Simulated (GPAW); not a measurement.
# Optical response of MgTe

Aim: the dielectric function of MgTe, and the optical constants that follow from it.

Program: GPAW 26.7.0. Level of theory: DFT, PBE, plane-wave PAW (GPAW data sets), scalar-relativistic, RPA, optical limit. Results are calculated unless marked as measured.

**1. The structure**

It takes space group P6_3mc (No. 186, hexagonal). Conventional cell: a = 4.520 Å, b = 4.520 Å, c = 7.330 Å, α = 90.00°, β = 90.00°, γ = 120.00°. Nearest to Te lie 4 Mg at 2.74 to 2.82 Å. Mg has 4 Te at 2.74 to 2.82 Å nearest. Farther neighbours and most contacts between anions are not listed.

**2. Ground state**

First the ground state: is it a metal or has it a gap?

This step: DFT, PBE, plane-wave PAW (GPAW data sets), scalar-relativistic, ground state (GPAW 26.7.0).

gs.py

```python
from ase import Atoms
from ase.dft.bandgap import bandgap
from gpaw import GPAW, PW, FermiDirac

atoms = Atoms(['Te', 'Te', 'Mg', 'Mg'],
              cell=[[4.519999999997, 0.000000000000, 0.000000000000],
                    [-2.259999999998, 3.914434825103, 0.000000000000],
                    [0.000000000000, 0.000000000000, 7.330000000000]],
              scaled_positions=[[0.666666666667, 0.333333333333, 0.885000000000],
                                [0.333333333333, 0.666666666667, 0.385000000000],
                                [0.666666666667, 0.333333333333, 0.500000000000],
                                [0.333333333333, 0.666666666667, 0.000000000000]],
              pbc=[True, True, True])
atoms.calc = GPAW(mode=PW(500), xc='PBE', kpts={'size': (6, 6, 3), 'gamma': True},
                  occupations=FermiDirac(0.05), maxiter=150, txt='gs.txt')
print('energy (eV)', atoms.get_potential_energy())
print('Fermi level (eV)', atoms.calc.get_fermi_level())
print('valence electrons', atoms.calc.get_number_of_electrons())
print('gap (eV)', bandgap(atoms.calc, output=None)[0])
print('direct gap (eV)', bandgap(atoms.calc, direct=True, output=None)[0])
atoms.calc.write('gs.gpw')
```

Launch:

```bash
> OMP_NUM_THREADS=1 python gs.py
```

Numbers of over 12 decimals in the logs are rounded to 6 here.

Log:

```text
__  _  _
 | _ |_)|_||  |
 |__||  | ||/\| - 26.7.0

Versions:
  Python: 3.12.14
  ASE:    3.29.0
  Numpy:  2.5.5
  Scipy:  1.18.1
  Libxc:  7.0.0

Input parameters:
  mode=PW(ecut=500.0),
  kpts=MonkhorstPack(size=(6, 6, 3), gamma=True),
  maxiter=150,
  occupations=Occupations(name='fermi-dirac', width=0.05, fixmagmom=False),
  xc=XC(name='PBE')

Diagonalizing LCAO Hamiltonian
Converting LCAO to pw mode

            Te

        Te  Mg

        Mg

Atoms  # Å, Bohr magnetons
|   | symbol |         x |        y |        z |    initial magnetic moments |
| 0 |     Te |  2.260000 | 1.304812 | 6.487050 | ( 0.0000,  0.0000,  0.0000) |
| 1 |     Te | -0.000000 | 2.609623 | 2.822050 | ( 0.0000,  0.0000,  0.0000) |
| 2 |     Mg |  2.260000 | 1.304812 | 3.665000 | ( 0.0000,  0.0000,  0.0000) |
| 3 |     Mg | -0.000000 | 2.609623 | 0.000000 | ( 0.0000,  0.0000,  0.0000) |

Unit cell  # Å
| periodic |         x |        y |        z |  lengths |     angles |
|      yes |  4.520000 | 0.000000 | 0.000000 | 4.520000 |  90.000000 |
|      yes | -2.260000 | 3.914435 | 0.000000 | 4.520000 |  90.000000 |
|      yes |  0.000000 | 0.000000 | 7.330000 | 7.330000 | 120.000000 |

Number of symmetries: 6
Symmetry operations  # r_c * U_cc + t_c -> r_c
|   | kind |            matrix            |
| 0 |  σ   |  1, 1, 0,  0,-1, 0,  0, 0, 1 |
| 1 |  E   |  1, 0, 0,  0, 1, 0,  0, 0, 1 |
| 2 |  C3  |  0, 1, 0, -1,-1, 0,  0, 0, 1 |
| 3 |  σ   |  0,-1, 0, -1, 0, 0,  0, 0, 1 |
| 4 |  σ   | -1, 0, 0,  1, 1, 0,  0, 0, 1 |
| 5 |  C3  | -1,-1, 0,  1, 0, 0,  0, 0, 1 |

BZ-sampling:
  Number of BZ points: 108
  Number of IBZ points: 17

  Monkhorst-Pack size: [6, 6, 3]
  Monkhorst-Pack shift: [0.083333, 0.083333, 0.0]

K-points  # in reciprocal-cell coordinates
|     |                                coordinates |     weight |
|   0 | (  0.00000000,   0.00000000,   0.00000000) | 0.00925926 |
|   1 | (  0.00000000,   0.00000000,   0.33333333) | 0.01851852 |
|   2 | (  0.16666667,   0.00000000,  -0.33333333) | 0.05555556 |
|   3 | (  0.16666667,   0.00000000,   0.00000000) | 0.05555556 |
|   4 | (  0.16666667,   0.00000000,   0.33333333) | 0.05555556 |
|   5 | (  0.33333333,  -0.16666667,   0.00000000) | 0.05555556 |
|   6 | (  0.33333333,  -0.16666667,   0.33333333) | 0.11111111 |
|   7 | (  0.33333333,   0.00000000,  -0.33333333) | 0.05555556 |
|   8 | (  0.33333333,   0.00000000,   0.00000000) | 0.05555556 |
|   9 | (  0.33333333,   0.00000000,   0.33333333) | 0.05555556 |
| ... |                                            |            |
|  16 | (  0.50000000,   0.50000000,   0.33333333) | 0.05555556 |

Plane wave coefficients: 3318
Cutoff: 500.0 eV

Spin-components: 1 (collinear spins)
Bands:           24
Projectors:      20
Spin-degeneracy: 2
Datatype:        complex128

Parallelization:
  kpt:    1
  domain: 1
  band:   1

Density:
  Valence electrons: 32.0
  Components: 1
  Grid points: [24 24 40]
  Charge: 0.0  # |e|

Potential:
  Grid points: [24 24 40]

species:
  Te:
    name:    Tellurium
    id:
    Z:       52.0
    valence: 6
    core:    46
    charge:  0.0  # [|e|]
    compensation charges:
      type: gauss
      rc: 0.36  # [Å]
      lmax: 2
    cutoffs:
      filter: 2.09  # [Å]
      core: 3.17  # [Å]
    projectors
    | kind |    occ | energy [eV] | rcut [Å] |
    |   5s |  2.000 |     -15.089 |    1.180 |
    |   5p |  4.000 |      -5.955 |    1.196 |
    |    s |        |      12.123 |    1.180 |
    |    p |        |      21.256 |    1.196 |
    |    d |        |       0.000 |    1.238 |

    Using partial waves for Te as LCAO basis

  Mg:
    name:    Magnesium
    id:
    Z:       12.0
    valence: 10
    core:    2
    charge:  0.0  # [|e|]
    compensation charges:
      type: gauss
      rc: 0.33  # [Å]
      lmax: 2
    cutoffs:
      filter: 1.86  # [Å]
      core: 0.54  # [Å]
    projectors
    | kind |    occ | energy [eV] | rcut [Å] |
    |   2s |  2.000 |     -79.840 |    1.090 |
    |   3s |  2.000 |      -4.705 |    1.090 |
    |   2p |  6.000 |     -46.613 |    1.085 |
    |   3p |  0.000 |      -1.330 |    1.085 |
    |    d |        |       0.000 |    1.037 |

    Using partial waves for Mg as LCAO basis

Reference energy: -380480.656645  # eV

eigensolver:
  PPCG
  Converge bands: occupied
  niter=2

density mixing:
  MSR1-Mixer
  Pratt-step length: 0.05
  Maximum mixing coefficient: 0.75
  Old densities: 10
  SVD Regularization: 0.005
  Good broyden scale: 1.0
  Trust region scale: 1.0
  Backstep threshold: 4.0
  History deletion threshold: 6.0
  Fourier metric: weight=20.0, sigma=0.015

occupation numbers:
  Fermi-Dirac:
    width: 0.0500  # eV

poisson solver:
  ecut: 4000.0  # eV

xc functional:
  name: PBE with 2 nearest neighbor stencil

convergence criteria:
- Maximum [total energy] change in last 3 cyles: 0.0005 eV / valence electron
- Maximum integral of absolute [dens]ity change: 0.0001 electrons / valence electron
- Maximum integral of absolute [eigenst]ate change: 4e-08 eV^2 / valence electron
maximum number of iterations: 150

SCF iterations
|iter     |      energy | eigst |  dens |
|iter:   1||  -13.317865 | +0.16 |       |
|iter:   2||  -13.272980 | -1.86 | -1.18 |
|iter:   3||  -13.072333 | -1.50 | -1.22 |
|iter:   4||  -13.085118 | -2.83 | -1.79 |
|iter:   5||  -13.087494c| -3.41 | -2.28 |
|iter:   6||  -13.087565c| -4.78 | -3.15 |
|iter:   7||  -13.087571c| -5.52 | -3.73 |
|iter:   8||  -13.087571c| -6.82 | -4.66c|
|iter:   9||  -13.087571c| -7.57c| -5.02c|

Converged in 9 steps
SCF loop duration: 20.317 s (2.257 s/step)
Energy contributions relative to reference atoms: (reference = -380480.656645)

Energy contributions:
  Kinetic:          27.853873
  Coulomb:         -25.280948
  Zero:              0.358371
  External:          0.000000
  Xc:              -16.018868
  Entropy:          -0.000000
  Spinorbit:         0.000000
  ----------------------------
  Free energy:     -13.087571
  Extrapolated:    -13.087571

dipole moment: (-0.000064, -0.000111, -4.149761)  # |e|*Ang

Fermi level: 3.483
Eigenvalues  # (at kpt = [0.000, 0.000, 0.000])
| band index |      eig [eV] | occ [0-2] |
|          0 |       -72.762 |     2.000 |
|        ... |               |           |
|          8 |        -7.937 |     2.000 |
|          9 |        -7.279 |     2.000 |
|         10 |        -0.913 |     2.000 |
|         11 |         1.839 |     2.000 |
|         12 |         1.839 |     2.000 |
|         13 |         2.342 |     2.000 |
|         14 |         2.342 |     2.000 |
|         15 |         2.494 |     2.000 |
|         16 |         5.067 |     0.000 |
|         17 |         5.413 |     0.000 |
|         18 |         7.711 |     0.000 |
|         19 |         7.711 |     0.000 |
|         20 |         8.129 |     0.000 |
|         21 |         8.683 |     0.000 |
|         22 |         8.683 |     0.000 |
|         23 |         9.732 |     0.000 |

Gap: 2.573 eV
Transition (v -> c):
  (s=0, k=0, n=15, [0.00, 0.00, 0.00]) -> (s=0, k=0, n=16, [0.00, 0.00, 0.00])
No difference between direct/indirect transitions

--- standard output ---
energy (eV) -13.087571
Fermi level (eV) 3.483425
valence electrons 32.0
gap (eV) 2.573084
direct gap (eV) 2.573084
```

Elapsed: 22 s, on 1 thread of Arm Neoverse V1, shared host; peak memory 0.19 GiB.

Read-outs, printed or worked out from the files:

- energy: -13.09 eV
- Fermi energy: 3.483 eV
- gap on the k-mesh: 2.573 eV
- direct gap on the mesh: 2.573 eV
- electrons: 32

There is a gap, 2.57 eV on this mesh (points off the mesh can give less), so no carriers' term is needed.

**3. Bands for the response**

The response needs many more empty bands than the density does.

This step: DFT, PBE, plane-wave PAW (GPAW data sets), scalar-relativistic, bands at fixed density (GPAW 26.7.0).

nscf.py

```python
from ase.dft.bandgap import bandgap
from gpaw import GPAW, FermiDirac

calc = GPAW('gs.gpw').fixed_density(kpts={'size': (8, 8, 5), 'gamma': True}, nbands=82, convergence={'bands': 76},
                                    occupations=FermiDirac(0.001), txt='nscf.txt')
print('gap (eV)', bandgap(calc, output=None)[0])
print('direct gap (eV)', bandgap(calc, direct=True, output=None)[0])
print('top band over the Fermi level (eV)', min(calc.get_eigenvalues(kpt=k)[75] for k in range(len(calc.get_ibz_k_points()))) - calc.get_fermi_level())
calc.write('full.gpw', mode='all')
```

Launch:

```bash
> OMP_NUM_THREADS=1 python nscf.py
```

Log:

```text
Diagonalizing LCAO Hamiltonian
Converting LCAO to pw mode
convergence criteria:
- Maximum integral of absolute [eigenst]ate change: 4e-08 eV^2 / valence electron
maximum number of iterations: 150

SCF iterations
|iter     |      energy | eigst |  dens |
|iter:   1||             | +3.82 |       |
|iter:   2||             | +2.67 |       |
|iter:   3||             | +1.83 |       |
|iter:   4||             | +1.03 |       |
|iter:   5||             | +0.55 |       |
|iter:   6||             | +0.04 |       |
|iter:   7||             | -0.32 |       |
|iter:   8||             | -0.84 |       |
|iter:   9||             | -1.25 |       |
|iter:  10||             | -1.81 |       |
|iter:  11||             | -2.26 |       |
|iter:  12||             | -2.80 |       |
|iter:  13||             | -3.24 |       |
|iter:  14||             | -3.75 |       |
|iter:  15||             | -4.17 |       |
|iter:  16||             | -4.65 |       |
|iter:  17||             | -5.05 |       |
|iter:  18||             | -5.48 |       |
|iter:  19||             | -5.87 |       |
|iter:  20||             | -6.26 |       |
|iter:  21||             | -6.61 |       |
|iter:  22||             | -6.94 |       |
|iter:  23||             | -7.28 |       |
|iter:  24||             | -7.58c|       |
SCF steps: 24
  __  _  _
 | _ |_)|_||  |
 |__||  | ||/\| - 26.7.0

Versions:
  Python: 3.12.14
  ASE:    3.29.0
  Numpy:  2.5.5
  Scipy:  1.18.1
  Libxc:  7.0.0

Input parameters:
  mode=PW(ecut=500.0),
  convergence={'bands': 76},
  gpts=array([24, 24, 40]),
  kpts=MonkhorstPack(size=(8, 8, 5), gamma=True),
  maxiter=150,
  nbands=82,
  occupations=Occupations(name='fermi-dirac', width=0.001, fixmagmom=False),
  parallel={},
  xc=XC(name='PBE')

--- standard output ---
gap (eV) 2.573084
direct gap (eV) 2.573084
top band over the Fermi level (eV) 28.624532
```

Run time: 7.2 min. Hardware: 1 thread; peak memory 0.38 GiB.

**4. Dielectric function, RPA**

Local fields let the induced charge screen the field inside the cell, which as a rule lowers ε, most along directions where the density is uneven.

This step: DFT, PBE, plane-wave PAW (GPAW data sets), scalar-relativistic, RPA, optical limit (GPAW 26.7.0).

df.py

```python
from gpaw.response.df import DielectricFunction

df = DielectricFunction('full.gpw', frequencies={'type': 'nonlinear', 'domega0': 0.03, 'omega2': 8},
                        ecut=60,
                        eta=0.1,
                        nbands=76,
                        txt='df.txt')
for direction in ['x', 'z']:
    df.get_dielectric_function(xc='RPA', direction=direction, filename=f'df_{direction}.csv')
```

Launch:

```bash
> OMP_NUM_THREADS=1 python df.py
```

Log:

```text
Using integrator: PointIntegrator
NonLinearFrequencyDescriptor(from 0.000 to 106.549 eV, 546 points)
Nonperiodic BCs:  [False False False]
Using integrator: PointIntegrator
NonLinearFrequencyDescriptor(from 0.000 to 106.549 eV, 546 points)
Nonperiodic BCs:  [False False False]

Calculating chi0 body with:
    Ground state adapter containing:
    Number of spins: 1
    Number of kpoints: 320
    Number of irreducible kpoints: 40
    Number of completely occupied states: 16
    Number of partially occupied states: 16

    Linear response parametrization:
    q_c: [0.0, 0.0, 0.0]
    Number of frequency points: 546
    Planewave cutoff: 60.0
    Number of bands: 76
    Number of planewaves: 135
    Broadening (eta): 0.1

Integrating chi0 body.

Symmetries of q_c:
    Direct symmetries (Uq -> q): 6
    Indirect symmetries (TUq -> q): 6
In total 12 allowed symmetries.

40 groups of equivalent kpoints. 87.5% reduction.

Integral kind: spectral function

Calculating chi0 optical extensions with:
    Ground state adapter containing:
    Number of spins: 1
    Number of kpoints: 320
    Number of irreducible kpoints: 40
    Number of completely occupied states: 16
    Number of partially occupied states: 16

    Linear response parametrization:
    Number of frequency points: 546
    Planewave cutoff: 60.0
    Number of bands: 76
    Number of planewaves: 135
    Broadening (eta): 0.1
Integrating chi0 head and wings.

Symmetries of q_c:
    Direct symmetries (Uq -> q): 6
    Indirect symmetries (TUq -> q): 6
In total 12 allowed symmetries.

40 groups of equivalent kpoints. 87.5% reduction.

Integral kind: spectral function wings
```

It took 57 s on 1 thread; peak memory 0.7 GiB.

This step gave:

```
electronic dielectric constant ε∞, mean over x, y and z (by symmetry where fewer were run) : 4.961
main peak of Im epsilon, first axis                                                        : 4.511 eV
centre of weight of the strongest loss peak in the window                                  : 13.39 eV
```

Some rows of df_x.csv (energy; Re and Im without local fields; Re and Im with them):

```text
0.000000, 5.922068, -0.000000, 4.910302, -0.000000
0.555532, 5.982795, 0.022245, 4.956046, 0.016758
1.143969, 6.193242, 0.050876, 5.114655, 0.038368
1.768324, 6.642591, 0.098225, 5.454275, 0.074488
2.431988, 7.628588, 0.244959, 6.213718, 0.195308
3.138794, 9.717190, 0.832952, 7.745450, 0.665384
3.893091, 12.085455, 6.237468, 9.201886, 4.735077
4.699832, 0.427172, 12.539434, 1.125310, 10.617144
5.564682, -0.822570, 10.723337, 0.620223, 7.789941
6.494155, -2.460422, 6.458778, -0.706865, 4.678649
7.495775, -2.623720, 3.732903, -0.827348, 3.543688
8.578281, -2.190266, 1.710992, -1.480579, 2.202054
9.751884, -1.375362, 1.087343, -0.945934, 1.405964
11.028587, -0.672299, 0.537955, -0.537893, 0.698437
12.422601, -0.206451, 0.552975, 0.005407, 0.564281
13.950874, 0.049099, 0.352234, 0.207943, 0.339641
15.633783, 0.161062, 0.253910, 0.305378, 0.352228
17.496047, 0.318688, 0.209984, 0.503546, 0.308536
19.567954, 0.465306, 0.141116, 0.591434, 0.237784
```

(Part 1 of 2 ends here.)

[Machine, clock and banner lines and Python warnings are left out of the logs.]

[Logs are printed without paths, hosts, clocks, repeated set-up lines and the standing remarks that a program may print on its own settings, such as how far it seeks lower states.]

[Hosts, paths, dates, database ids (printed as entryN), source tags and the programs' standing remarks are cut or masked in the printed files.]
